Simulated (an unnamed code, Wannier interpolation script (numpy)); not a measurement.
## Spin Hall response of 1T TiTe2 monolayer

How well does 1T TiTe2 monolayer turn a charge current into a spin current?

Main program and level: unnamed code; PBE, plane waves, spinors with spin–orbit coupling; Wannier interpolation.

## 1. Starting point

The cell holds 3 atoms: 1 Ti and 2 Te. Cell: a = 4.089 Å, b = 4.089 Å, c = 16.440 Å, α = 90.0°, β = 90.0°, γ = 120.0°. own sheet built from covalent radii, 13 A of vacuum; start for a relaxation. Vacuum lies along c.

 

## 2. Coarse relaxation

The built sheet is only a guess, so atoms and in-plane cell are relaxed first, cheaply: no spin–orbit coupling and a coarse mesh. The height of the cell is held.

Input file input.yaml:

```yaml
crystal:
  lattice:
    - [4.08856, 0.0, 0.0]
    - [-2.04428, 3.540797, 0.0]
    - [0.0, 0.0, 16.44]
  atoms:
    - { symbol: Ti, position: [0.0, 0.0, 0.5] }
    - { symbol: Te, position: [0.33333333, 0.66666667, 0.60459154] }
    - { symbol: Te, position: [0.66666667, 0.33333333, 0.39540846] }
kpoints:
  mp_grid: { grid: [5, 5, 1] }
scf:
  occupations: { method: fermi_dirac, width: 0.05 }
  max_iter: 100
  lower_state_search: "off"
hamiltonian:
  xc: pbe
  pseudopotentials: { kind: paw, paw: { folder: soft_1 } }
relax:
  adjacent_minimum: "off"
  f_tol: 0.05
  max_steps: 40
  cell: { fix: [c, alpha, beta] }
```

Launch:

```console
$ dft run input.yaml --threads 4 --pin off --max-ram 10240MiB --backend cpu --events-out ev --progress --plain --runs-dir out
```

Numbers of over 12 decimals in the logs are rounded to 6 here.

The program printed:

```text
Engine: dft, aarch64-unknown-linux-gnu
Pseudopotentials: kind: paw
Pseudopotential: Ti, paw, valence charge 12, recommended cutoff 420 eV (normal), soft_1/Ti.paw
Pseudopotential: Te, paw, valence charge 16, recommended cutoff 420 eV (normal), soft_1/Te.paw
Functional definition: PBE
  parameter kappa = 0.804
  parameter beta = 0.066725
  exchange = pbe_x(kappa = kappa, mu = beta*pi^2/3)
[...]
F+E_penalty+E_count = -16461.82872807 eV   max|allowed force component| = 1.133e-2 eV/Å   (the final SCF, on the basis selected at the relaxed cell)
  cell:  # Å, volume = 203.4833 Å³
    - [3.780491, 0.0, 0]
    - [-1.890245, 3.274001, 0]
    - [0, 0, 16.44]
  atoms:
    - { symbol: Ti, position: [0, 0, 0.5] }
    - { symbol: Te, position: [0.333333, 0.666667, 0.604830] }
    - { symbol: Te, position: [0.666667, 0.333333, 0.395170] }
[key lines of the parts left out:]
SCF converged after 7 iterations
Free energy (F): -16461.828728 eV
Fermi energy:    0.959716 eV
P = ⅓ Tr σ = 0.0188 GPa (0.188 kbar)
```

The job ended after 3.9 s (4 threads of Arm Neoverse V1, shared host; peak memory 0.51 GiB).

Relaxation path:

```
step  energy less that of the first step (eV)  largest force component (eV/Å)  pressure (GPa)  volume (Å³)
   1                                   0.0000                          0.7790           -2.70       238.00
   2                                  -0.2811                          0.7476            0.50       215.45
   3                                  -0.3717                          0.1565            0.11       197.08
   4                                  -0.3872                          0.0463           -0.10       203.79
   5                                  -0.3875                          0.0106            0.02       203.48
  6*                                  -0.3853                          0.0113            0.02       203.48
```

Relaxation steps marked * repeat the geometry before them on a plane-wave basis chosen anew for their cell, so energy and pressure can jump there.

The run keeps the 12 symmetry operations that it works with, so distortions that break them were not tested.

| cell as run | before | after | change |
| --- | --- | --- | --- |
| a (Å) | 4.089 | 3.780 | -7.5 % |
| b (Å) | 4.089 | 3.780 | -7.5 % |

Final coordinates:

```
Ti Te
1.0
     3.78049    0.00000    0.00000
    -1.89025    3.27400    0.00000
     0.00000    0.00000   16.44000
Ti Te
1 2
Cartesian
  0.0000 0.0000 8.2200
  0.0000 2.1827 9.9434
  1.8902 1.0913 6.4966
```

## 3. Relaxation

A finer mesh and a tighter force limit carry the relaxation on; a new start also renews the basis for the changed cell.

input.yaml, the sections that differ from step 2:

```yaml
crystal:
  lattice:
    - [3.7804908545, 0.0, 0.0]
    - [-1.8902454272, 3.2740011188, 0.0]
    - [0.0, 0.0, 16.44]
  atoms:
    - { symbol: Ti, position: [0.0, 0.0, 0.5] }
    - { symbol: Te, position: [0.3333333333, 0.6666666667, 0.6048298914] }
    - { symbol: Te, position: [0.6666666667, 0.3333333333, 0.3951701086] }
kpoints:
  mp_grid: { grid: [7, 7, 1] }
relax:
  adjacent_minimum: "off"
  f_tol: 0.01
  max_steps: 60
  cell: { fix: [c, alpha, beta] }
# scf, hamiltonian: as in step 2
```

The program printed:

```text
[...]
Crystal: 3 atoms, lattice volume = 203.483 Å³
Basis set: ecut = 420 eV, 4003 PW (Γ), exchange–correlation on 54×54×240 points (8 copies of the dense FFT grid, shifted against one another)
Bands: 27, of which v1, the nominal top of the filled ones, is band 22 counted from 1 (21 counted from 0)
Symmetry: 12 space group operations
[...]
k-points: 8 of 49
[...]
-0.000000       0.000000       0.000983
  P = ⅓ Tr σ = -0.0022 GPa (-0.022 kbar)
--- Relaxed structure (4 steps of the walk, 4 accepted, 1 SCFs on fresh bases) ---
[...]
cell:  # Å, volume = 200.9731 Å³
    - [3.757100, -2.8688936496942727e-11, 0]
    - [-1.878550, 3.253744, 0]
    - [0, 0, 16.44]
  atoms:
    - { symbol: Ti, position: [0, 0, 0.500000] }
    - { symbol: Te, position: [0.333333, 0.666667, 0.605958] }
    - { symbol: Te, position: [0.666667, 0.333333, 0.394042] }
[key lines of the parts left out:]
SCF converged after 6 iterations
Free energy (F): -16461.847614 eV
Fermi energy:    1.098350 eV
```

Wall time 3.6 s (4 threads); peak memory 0.49 GiB; 12 s of CPU time.

Relaxation path:

```
step  energy less that of the first step (eV)  largest force component (eV/Å)  pressure (GPa)  volume (Å³)
   1                                   0.0000                          0.0508           -0.01       203.48
   2                                  -0.0011                          0.0741           -0.17       201.38
   3                                  -0.0018                          0.0109           -0.04       201.31
   4                                  -0.0019                          0.0003            0.00       200.97
  5*                                  -0.0017                          0.0003            0.00       200.97
```

Relaxation steps marked * repeat the geometry before them on a plane-wave basis chosen anew for their cell, so energy and pressure can jump there.

Forces are held to the 12 operations that the run works with; a distortion that breaks them can't arise in this run.

| cell as run | before | after | change |
| --- | --- | --- | --- |
| a (Å) | 3.780 | 3.757 | -0.6 % |
| b (Å) | 3.780 | 3.757 | -0.6 % |

The atoms that moved most (Å, along periodic axes as changes of fractional coordinates times the final cell, across vacuum about the mean position):

```
atom     dx     dy      dz  length
 Te2  0.000  0.000   0.019   0.019
 Te3  0.000  0.000  -0.019   0.019
```

Final coordinates:

```cif
data_structure
_symmetry_space_group_name_H-M 'P 1'
_symmetry_Int_Tables_number 1
_cell_length_a 3.7571
_cell_length_b 3.7571
_cell_length_c 16.4400
_cell_angle_alpha 90.000
_cell_angle_beta 90.000
_cell_angle_gamma 120.000
_cell_volume 200.97
loop_
_atom_site_label
_atom_site_type_symbol
_atom_site_fract_x
_atom_site_fract_y
_atom_site_fract_z
_atom_site_occupancy
Ti1 Ti 0.00000 0.00000 0.50000 1
Te2 Te 0.33333 0.66667 0.60596 1
Te3 Te 0.66667 0.33333 0.39404 1
```

## 4. Self-consistent run

Without spin–orbit coupling the spin Hall conductivity of a non-magnetic crystal vanishes, so the run uses two-component states. It also sets the energy scale for the windows of the Wannier step. A path through the zone is solved too, as a test for the model.

Input file input.yaml:

```yaml
crystal:
  lattice:
    - [3.7570996839, 0.0, 0.0]
    - [-1.8785498419, 3.2537437708, 0.0]
    - [0.0, 0.0, 16.44]
  atoms:
    - { symbol: Ti, position: [0.0, 0.0, 0.5] }
    - { symbol: Te, position: [0.3333333333, 0.6666666667, 0.6059579387] }
    - { symbol: Te, position: [0.6666666667, 0.3333333333, 0.3940420613] }
kpoints:
  mp_grid: { grid: [7, 7, 1] }
  band_path:
    path:
      - [0.0, 0.0, 0.0]
      - [0.5, 0.0, 0.0]
      - [0.3333333333, 0.3333333333, 0.0]
      - [0.0, 0.0, 0.0]
    npoints: 15
scf:
  occupations: { method: fermi_dirac, width: 0.05 }
  n_extra_bands: 14
  max_iter: 120
  lower_state_search: "off"
hamiltonian:
  xc: pbe
  pseudopotentials: { kind: paw_fr, paw: { folder: soft_1 } }
magnetization:
  noncollinear: true
  spin_orbit: true
output:
  write_bands: true
  eigenvalues: true
checkpoint:
  write: ck
```

The program printed:

```text
[...]
non-collinear run that drives no moment, with spin-orbit: no starting moment large enough to seed its density (crystal.atoms[].spin), no starting occupations that ask for one, no magnetisation constraint and no magnetic field, so the semilocal B_xc is pinned to zero
Crystal: 3 atoms, lattice volume = 200.973 Å³
Basis set: ecut = 420 eV, 3943 PW (Γ)
Bands: 58, of which v1, the nominal top of the filled ones, is band 44 counted from 1 (43 counted from 0)
Symmetry: 12 space group operations + 12 with time reversal
[...]
k-points: 8 of 49
Projection manifold: j_resolved (fully-relativistic pseudo-atomic orbitals)
[...]
SCF iter   1: F=—  HF=-16467.645674 eV  |F-HF|=—  |Δ(HF+E_count)|=         —  Δρ=1.79e-2  dr2=1.40e0  dr2_m=0.00e0 (ungated)  ethr=3.10e-3  |M|=0.00e0 ∫|m|=0.00e0 μB  |m|>n=0.0e0 m-floor=0.0e0 τ_xc=0.0e0  β_m=1.00  ⟨swp⟩=10.2  Hψ=1301  notcnv=0  defer=6
[...]
spin=Noncollinear: LDOS preconditioning applied to the charge; magnetization (m_x, m_y, m_z) channels mix plain (no charge-response kernel on spin).
SCF iter   2: F=—  HF=-16467.590656 eV  |F-HF|=—  |Δ(HF+E_count)|=   5.50e-2  Δρ=1.22e-2  dr2=1.46e0  dr2_m=0.00e0 (ungated)  ethr=3.10e-3  |M|=0.00e0 ∫|m|=0.00e0 μB  |m|>n=0.0e0 m-floor=0.0e0 τ_xc=0.0e0  β_m=0.81  ⟨swp⟩=3.1  Hψ=500  notcnv=0  defer=30
[...]
SCF iter   8: F=-16467.352121 eV  HF=-16467.352121 eV  |F-HF|=2.19e-9  |Δ(HF+E_count)|=   1.78e-7  Δρ=4.33e-6  dr2=4.71e-8  dr2_m=0.00e0 (ungated)  ethr=2.27e-10  |M|=0.00e0 ∫|m|=0.00e0 μB  |m|>n=0.0e0 m-floor=0.0e0 τ_xc=0.0e0  ⟨swp⟩=14.2  Hψ=992  notcnv=0
SCF 1 converged in 8 iterations: F = -16467.352121 eV  dr2 = 4.71e-8
[...]
NSCF: frozen V_eff on 46 k-points
SCF converged after 8 iterations
Magnetization: |M| = 0.0000 μB,  M = (+0.0000, +0.0000, +0.0000) μB
Absolute magnetization: 0.0000 μB (∫|m|)
  site 0: m = (+0.0000, +0.0000, +0.0000) μB, |m| = 0.0000 μB  (R = 1.15 Å)
  site 1: m = (+0.0000, +0.0000, +0.0000) μB, |m| = 0.0000 μB  (R = 1.15 Å)
  site 2: m = (+0.0000, +0.0000, +0.0000) μB, |m| = 0.0000 μB  (R = 1.15 Å)
Free energy (F): -16467.352121 eV
[...]
Internal energy: -16467.333802 eV  (E = F + TS)
E sigma→0 (E₀):  -16467.342962 eV
Entropy (-TS):   -0.018319 eV (-6.106 meV/atom)
Fermi energy:    1.132955 eV
[...]
--- Band table (eV; the first three rows and the last of 8) ---
  k-point 0: bands = [... 40 lower, 1.5875, 1.5875, 1.5950, 1.5950, 1.6789, 1.6789, 1.9775, 1.9775, ... 10 higher]
  k-point 1: bands = [... 40 lower, 0.4862, 0.4862, 1.1349, 1.1349, 1.5630, 1.5630, 2.3311, 2.3311, ... 10 higher]
  k-point 2: bands = [... 40 lower, -0.0206, -0.0206, 0.6891, 0.6891, 1.2604, 1.2604, 2.4877, 2.4877, ... 10 higher]
  k-point 7: bands = [... 40 lower, -0.8654, -0.8654, -0.6084, -0.6084, 2.1411, 2.1411, 2.3010, 2.3010, ... 10 higher]
```

Wall time 24 s (4 threads); peak memory 1.1 GiB.

Reading the cycles: dr2 is the Hartree energy of the density residual (eV), the measure of convergence; HF is the Harris–Foulkes estimate of the energy, which meets the free energy F at convergence.

Numbers from this step:

| Item | Value |
| --- | --- |
| Fermi energy | 1.133 eV |

The run, held to time reversal, converged; its Fermi energy lies at 1.13 eV on this program's zero.

## 5. Topological invariants

The run restarts from the converged density, follows the filled states over planes of the zone, and reads parities where the symmetry of the state allows it.

input.yaml, the sections that differ from step 4:

```yaml
kpoints:
  mp_grid: { grid: [7, 7, 1] }
checkpoint:
  read: ck
output:
  topological_invariants: true
# crystal, scf, hamiltonian, magnetization: as in step 4
```

The program printed:

```text
[...]
Crystal: 3 atoms, lattice volume = 200.973 Å³
Basis set: ecut = 420 eV, 3943 PW (Γ)
Bands: 58, of which v1, the nominal top of the filled ones, is band 44 counted from 1 (43 counted from 0)
Symmetry: 12 space group operations + 12 with time reversal
[...]
k-points: 8 of 49
[...]
--- Topological invariants of the lowest 44 bands, as many as the electrons (of this functional, at the state reached) ---
  two sampled axes: the sheet's index is ν = 0
  bands 44 and 45 are separated throughout the plane, as estimated from the states at the SCF's k-points
  smallest direct gap kept (no minimum is searched for): 0.0838 eV, known to 2.5e-4 eV, at k = (0.0000, 0.0000, 0.0000) in reciprocal vectors
  plane       ν
  k3 = 0      0
[key lines of the parts left out:]
Converged-ψ floor refinement (derivative, response, wavefunction or occupation consumer): ⟨swp⟩=9.2  Hψ=2168  notcnv=0
SCF converged after 3 iterations
Magnetization: |M| = 0.0000 μB,  M = (+0.0000, +0.0000, +0.0000) μB
Free energy (F): -16467.352121 eV
Fermi energy:    1.132972 eV
```

Wall time 31 s (4 threads); peak memory 1.3 GiB; 1.9 min of CPU time.

Planes of the zone:

| normal | place | result |
| --- | --- | --- |
| b3 | centre | ν = 0 |

Odd-parity filled bands at the time-reversal-invariant points:

```
              k  odd bands
(0.0, 0.0, 0.0)         20
(0.0, 0.5, 0.0)         24
(0.5, 0.0, 0.0)         24
(0.5, 0.5, 0.0)         24
```

The Z₂ index is 0: no edge states are protected by time reversal. But these bands overlap the next ones in energy by 0.52 eV, so the system conducts: the index belongs to the lowest 44 bands, and no quantised response follows.

## 6. The Wannier set

The dense sums are done on a tight-binding model made from this coarse mesh. The frozen window covers the Fermi energy, where the model has to be best; the outer window reaches high to give the trial orbitals states to project on.

Trial orbitals: Ti 4s, Ti 3d, Te 5s and Te 5p (28 spinor functions). The windows are counted from the Fermi energy of the run before: outer to 10.6 eV above it, frozen to 3.0 eV.

input.yaml, as its differences from that of step 5:

```diff
@@ -25,2 +25,10 @@
 output:
-  topological_invariants: true
+  wannier:
+    kmesh: [4, 4, 1]
+    projections:
+      - { species: Ti, l: s, shell: 4 }
+      - { species: Ti, l: d, shell: 3 }
+      - { species: Te, l: s, shell: 5 }
+      - { species: Te, l: p, shell: 5 }
+    seedname: w
+    disentanglement: { window: [-10.96, 11.77], frozen_window: [-10.96, 4.13] }
```

The program printed:

```text
[...]
Crystal: 3 atoms, lattice volume = 200.973 Å³
Basis set: ecut = 420 eV, 3943 PW (Γ)
Bands: 58, of which v1, the nominal top of the filled ones, is band 44 counted from 1 (43 counted from 0)
Symmetry: 12 space group operations + 12 with time reversal
[...]
k-points: 8 of 49
Projection manifold: j_resolved (fully-relativistic pseudo-atomic orbitals)
[...]
SCF iter   3: F=-16467.352121 eV  HF=-16467.352121 eV  |F-HF|=1.74e-9  |Δ(HF+E_count)|=   1.00e-8  Δρ=9.05e-7  dr2=3.06e-9  dr2_m=0.00e0 (ungated)  ethr=8.73e-11  |M|=0.00e0 ∫|m|=0.00e0 μB  |m|>n=0.0e0 m-floor=0.0e0 τ_xc=0.0e0  ⟨swp⟩=1.0  Hψ=665  notcnv=0
SCF 1 converged in 3 iterations: F = -16467.352121 eV  dr2 = 3.06e-9
[...]
WARN: eigensolver did not converge (k=0): 2 band(s) unlocked after 20 sweeps at ethr=1.95e-12 eV (storage-precision floor; scheduled 1.00e-12 eV) (lowest unlocked band 56, counted from 0; max residual 1.46e-4 eV among the unlocked bands, 1.46e-4 eV over every band; other slots of this pass that fall short are told together in one closing line; warning suppressed until the next SCF loop or pass starts)
WARN: eigensolver did not converge in 7 slots of this pass, the one above among them; of largest residual over every band (k=1): 4 band(s) unlocked (lowest unlocked band 54, counted from 0; max residual 4.83e-4 eV among the unlocked bands, 4.83e-4 eV over every band); of lowest unlocked band (k=1): band 54
the Wannier pass solved 7 of the 16 points of its mesh, and has the states at the others by symmetry: states obtained by the crystal's operations at points that were solved too leave a residual of 2.97e-13 eV (read by the count's bands and the next), within 1.11e-5 eV
[...]
SCF converged after 3 iterations
Magnetization: |M| = 0.0000 μB,  M = (+0.0000, +0.0000, +0.0000) μB
Absolute magnetization: 0.0000 μB (∫|m|)
  site 0: m = (+0.0000, +0.0000, +0.0000) μB, |m| = 0.0000 μB  (R = 1.15 Å)
  site 1: m = (+0.0000, +0.0000, +0.0000) μB, |m| = 0.0000 μB  (R = 1.15 Å)
  site 2: m = (+0.0000, +0.0000, +0.0000) μB, |m| = 0.0000 μB  (R = 1.15 Å)
Free energy (F): -16467.352121 eV
[...]
Internal energy: -16467.333803 eV  (E = F + TS)
E sigma→0 (E₀):  -16467.342962 eV
Entropy (-TS):   -0.018318 eV (-6.106 meV/atom)
Fermi energy:    1.132972 eV
[...]
--- Band table (eV; the first three rows and the last of 8) ---
  k-point 0: bands = [... 40 lower, 1.5876, 1.5876, 1.5951, 1.5951, 1.6789, 1.6789, 1.9775, 1.9775, ... 10 higher]
  k-point 1: bands = [... 40 lower, 0.4862, 0.4862, 1.1349, 1.1349, 1.5631, 1.5631, 2.3312, 2.3312, ... 10 higher]
  k-point 2: bands = [... 40 lower, -0.0207, -0.0207, 0.6891, 0.6891, 1.2604, 1.2604, 2.4878, 2.4878, ... 10 higher]
  k-point 7: bands = [... 40 lower, -0.8654, -0.8654, -0.6085, -0.6085, 2.1412, 2.1412, 2.3011, 2.3011, ... 10 higher]
```

Wall time 38 s (4 threads); peak memory 1.2 GiB.

The run warns that some states missed the solver's threshold; the test on the path below shows whether that reached the model.

The run wrote the overlaps, projections and energies for the next step.

(Continued in part 2 of 2.)

[Logs and program files are shortened in this print: banners, set-up blocks, solver, clock and traceback lines can be left out without a mark of their own.]

[Logs are printed without paths, hosts, clocks, repeated set-up lines and the standing remarks that a program may print on its own settings, such as how far it seeks lower states.]

[Hosts, paths, dates, database ids (printed as entryN), source tags and the programs' standing remarks are cut or masked in the printed files.]

[Where a cell is said to come from a database of computed structures, the database is the Materials Project.]

[Lattice constants of own cells that a recipe calls measured were typed without a cited source.]
